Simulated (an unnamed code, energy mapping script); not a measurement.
# VS in a distorted zinc-blende structure: energy mapping under PBE+U (1.06 eV), part 3 of 3

Wanted: the magnetic order of VS in a distorted zinc-blende structure, its couplings and an estimate of its ordering temperature, by PBE+U (1.06 eV).

PBE with U = 1.06 eV on V d, ortho-atomic projectors; plane waves, U on orthogonalised atomic orbitals unless named otherwise, collinear spin, no spin–orbit coupling.

So far. Step 9 (Order 5: parallel, cell C of 4 atoms): The run ends ferromagnetic. For each magnetic atom its energy differs from the parallel run of the first cell by -0.19 meV, an error that one common reference would have brought in. Step 10 (Compensated +− start in cell C (4 atoms)): The run ends antiferromagnetic, 87.73 meV a magnetic atom above the parallel order of its cell (energies taken at zero occupation width, not the printed F).

## (11) Parallel start in cell D (6 atoms)

A new cell needs its own zero of energy.

Input file input.yaml:

```yaml
crystal:
  lattice:
    - [2.639190453, -2.640361663, 0.0]
    - [2.639190453, 0.0, 3.031390373]
    - [-5.278380906, -5.280723326, 6.062780746]
  atoms:
    - { symbol: V, position: [0.0, 0.0, 0.0], spin: 2.0 }
    - { symbol: V, position: [0.333333333, 0.333333333, 0.333333333], spin: 2.0 }
    - { symbol: V, position: [0.666666667, 0.666666667, 0.666666667], spin: 2.0 }
    - { symbol: S, position: [0.666666667, 0.666666667, 0.916666667] }
    - { symbol: S, position: [0.0, 0.0, 0.25] }
    - { symbol: S, position: [0.333333333, 0.333333333, 0.583333333] }
magnetization:
  spin_polarized: true
kpoints:
  mp_grid: { grid: [10, 9, 4] }
hamiltonian:
  xc: pbe
  hubbard:
    sites:
      - { species: V, l: d, u_eff: 1.06 }
      - { site: 0, l: d, u_eff: 1.06, starting_ns: [{ spin: up, occupation_matrix: v1_major }, { spin: down, occupation_matrix: v1_minor }] }
      - { site: 1, l: d, u_eff: 1.06, starting_ns: [{ spin: up, occupation_matrix: v1_major }, { spin: down, occupation_matrix: v1_minor }] }
      - { site: 2, l: d, u_eff: 1.06, starting_ns: [{ spin: up, occupation_matrix: v1_major }, { spin: down, occupation_matrix: v1_minor }] }
    projectors: ortho-atomic
    occupation_matrices:
      v1_major:
        matrix:
          - [0.896, 0.0, 0.0, 0.0, 0.0]
          - [0.0, 0.476, 0.0, 0.0, 0.0]
          - [0.0, 0.0, 0.475, 0.0, 0.0]
          - [0.0, 0.0, 0.0, 0.915, 0.0]
          - [0.0, 0.0, 0.0, 0.0, 0.632]
      v1_minor:
        matrix:
          - [0.043, 0.0, 0.0, 0.0, 0.0]
          - [0.0, 0.113, 0.0, 0.0, 0.0]
          - [0.0, 0.0, 0.113, 0.0, 0.0]
          - [0.0, 0.0, 0.0, 0.037, 0.0]
          - [0.0, 0.0, 0.0, 0.0, 0.085]
scf:
  occupations: { method: fermi_dirac, width: 0.05 }
output:
  eigenvalues: true
```

Launch:

```bash
$ dft run input.yaml --threads 4 --pin off --max-ram 8192MiB --backend cpu --events-out ev --progress --plain --runs-dir out
```

Numbers of over 12 decimals in the logs are rounded to 6 here.

Log:

```text
[...]
Crystal: 6 atoms, lattice volume = 126.744 Å³
Basis set: ecut = 420 eV, 2485 PW (Γ)
Bands: 38, of which v1, the nominal top of the filled ones, is band 29 counted from 1 (28 counted from 0)
Symmetry: 3 space group operations
[...]
k-points: 182 of 360 (time reversal used)
[...]
Starting moments: Σ|m| = 6 μB on 3 of 6 sites
[...]
k-point 0 ↑: bands = [... 25 lower, 6.9859, 6.9859, 7.2029, 7.2029, 7.2628, 8.4621, 8.4621, 9.5399, ... 11 higher]
  k-point 1 ↑: bands = [... 25 lower, 6.8160, 7.1530, 7.1750, 7.2422, 7.2687, 8.1214, 8.9862, 9.4637, ... 11 higher]
  k-point 2 ↑: bands = [... 25 lower, 6.7065, 7.1989, 7.1989, 7.2180, 7.3058, 8.0224, 9.3064, 9.5134, ... 11 higher]
  k-point 181 ↓: bands = [... 25 lower, 9.4190, 9.8618, 10.2338, 10.3361, 10.5780, 10.7470, 10.7699, 10.8684, ... 11 higher]
Occupation matrices written to <dir>
[key lines of the parts left out:]
SCF converged after 14 iterations
Magnetization: 8.9802 μB (32.9901 up, 24.0099 down)
Free energy (F): -11444.448799 eV
Fermi energy:    8.661343 eV
```

It took 81 s on 4 threads of Arm Neoverse V1, shared host; peak memory 1.8 GiB.

The run ends ferromagnetic. For each magnetic atom its energy differs from the parallel run of the first cell by -0.09 meV, an error that one common reference would have brought in.

## (12) Uncompensated ++− start in cell D (6 atoms)

This order reverses 1.33 of the 4 neighbours at 3.73 Å, 2.67 of the 8 neighbours at 4.02 Å and 2.67 of the 4 neighbours at 5.28 Å, counted for an average magnetic atom.

input.yaml, as its differences from that of step 11:

```diff
@@ -8,3 +8,3 @@
     - { symbol: V, position: [0.333333333, 0.333333333, 0.333333333], spin: 2.0 }
-    - { symbol: V, position: [0.666666667, 0.666666667, 0.666666667], spin: 2.0 }
+    - { symbol: V, position: [0.666666667, 0.666666667, 0.666666667], spin: -2.0 }
     - { symbol: S, position: [0.666666667, 0.666666667, 0.916666667] }
@@ -23,3 +23,3 @@
       - { site: 1, l: d, u_eff: 1.06, starting_ns: [{ spin: up, occupation_matrix: v1_major }, { spin: down, occupation_matrix: v1_minor }] }
-      - { site: 2, l: d, u_eff: 1.06, starting_ns: [{ spin: up, occupation_matrix: v1_major }, { spin: down, occupation_matrix: v1_minor }] }
+      - { site: 2, l: d, u_eff: 1.06, starting_ns: [{ spin: up, occupation_matrix: v1_minor }, { spin: down, occupation_matrix: v1_major }] }
     projectors: ortho-atomic
```

Log:

```text
[...]
Crystal: 6 atoms, lattice volume = 126.744 Å³
Basis set: ecut = 420 eV, 2485 PW (Γ)
Bands: 38, of which v1, the nominal top of the filled ones, is band 29 counted from 1 (28 counted from 0)
Symmetry: 1 space group operations
[...]
k-points: 182 of 360 (time reversal used)
[...]
Starting moments: Σ|m| = 6 μB on 3 of 6 sites
[...]
k-point 0 ↑: bands = [... 25 lower, 6.9085, 7.0709, 7.0954, 8.4662, 9.2884, 9.4057, 9.7302, 9.7723, ... 5 higher]
  k-point 1 ↑: bands = [... 25 lower, 6.9204, 7.0574, 7.1187, 8.3939, 9.3031, 9.5883, 9.7254, 9.9577, ... 5 higher]
  k-point 2 ↑: bands = [... 25 lower, 6.9307, 7.0510, 7.1349, 8.3333, 9.4003, 9.6197, 9.7205, 9.9788, ... 5 higher]
  k-point 181 ↓: bands = [... 25 lower, 7.4799, 7.8251, 8.2732, 8.9927, 9.1379, 9.8569, 10.1099, 10.3079, ... 5 higher]
Occupation matrices written to <dir>
[key lines of the parts left out:]
SCF converged after 17 iterations
Magnetization: 2.7716 μB (29.8858 up, 27.1142 down)
Free energy (F): -11444.385909 eV
Fermi energy:    8.376118 eV
```

It took 71 s on 4 threads; peak memory 1.6 GiB.

The run ends ferrimagnetic, 19.51 meV a magnetic atom above the parallel order of its cell (energies taken at zero occupation width, not the printed F).

## (13) From energies to couplings

Each energy difference is a sum of couplings weighted by the pairs that the order reverses. A few near shells are fitted to the differences by least squares. Energies are those extrapolated to zero occupation width, not the free energies F.

The orders that converged (zero: parallel moments in the same cell):

```tsv
order	atoms	energy (meV a magnetic atom)	moments (μB)	moments kept as typed	opposed neighbours at 3.73, 4.02, 5.28 Å
parallel in cell A	4	0.00	2.36	yes	0, 0, 0
compensated +− in cell A	4	54.16	2.09	yes	2, 4, 4
parallel in cell B	4	0.00	2.36	yes	0, 0, 0
compensated +− in cell B	4	86.59	2.05	yes	0, 8, 0
parallel in cell C	4	0.00	2.36	yes	0, 0, 0
compensated +− in cell C	4	87.73	2.00	yes	4, 4, 0
parallel in cell D	6	0.00	2.36	yes	0, 0, 0
uncompensated ++− in cell D	6	19.51	2.13 to 2.18	yes	1.33, 2.67, 2.67
```

The Heisenberg fit (each pair counts twice, positive J is ferromagnetic):

```tsv
pair	distance (Å)	neighbours	J (meV)
V–V	3.73	4	5.55
V–V	4.02	8	5.41
V–V	5.28	4	-2.38
```

These orders cannot tell some unfitted shells from fitted ones: the value at 5.28 Å holds J(5.28) + 0.5 J(6.06); other unfitted shells add to the values wholly or in part. No temperature is drawn.

Adding the shell at 6.63 Å gives 5.6, 12, -1.4 and -3.1 meV, an exact solve that tests nothing.

Limits of this fit: moments change by up to 15 % between orders; it misses the energies by up to 11 meV, so no temperature is drawn.

## (14) Outcome

```yaml
lowest_order_tried: parallel
largest_fitted_value_a_combination_of_shells_v_v_at_3p73_a: 5.55 meV
```

**Reading.** Of the orders tried, VS in a distorted zinc-blende structure prefers parallel moments under PBE+U (1.06 eV). The largest fitted coupling is the V–V pair at 3.73 Å, ferromagnetic at 5.6 meV, across a ligand at about 102°. The orders also reverse pairs at 6.06, 6.63 and 7.12 Å, which are not fitted, so the fitted values hold their part too. With 4 differences for 3 couplings the fit misses by 11 meV at most, which is not small: farther shells, terms beyond the Heisenberg form or the mesh can cause that. In the fitted orders moments change by up to 15 % against the parallel run of the same cell, so a model of fixed spins is doubtful here. Every order is gapless on its mesh at this level. In a metal exchange reaches farther, and a short model of fixed moments is less apt; where the compound is in fact an insulator, these couplings come from a wrongly metallic state. With a near shell that the orders cannot separate, no temperature is given. The cell was built from a prototype and relaxed; a distortion that needs a larger cell, or another structure that the compound may prefer, is not captured.

[Logs and program files are shortened in this print: banners, set-up blocks, solver, clock and traceback lines can be left out without a mark of their own.]

[Logs are printed without paths, hosts, clocks, repeated set-up lines and the standing remarks that a program may print on its own settings, such as how far it seeks lower states.]

[Hosts, paths, dates, database ids (printed as entryN), source tags and the programs' standing remarks are cut or masked in the printed files.]

[Where a cell is said to come from a database of computed structures, the database is the Materials Project.]
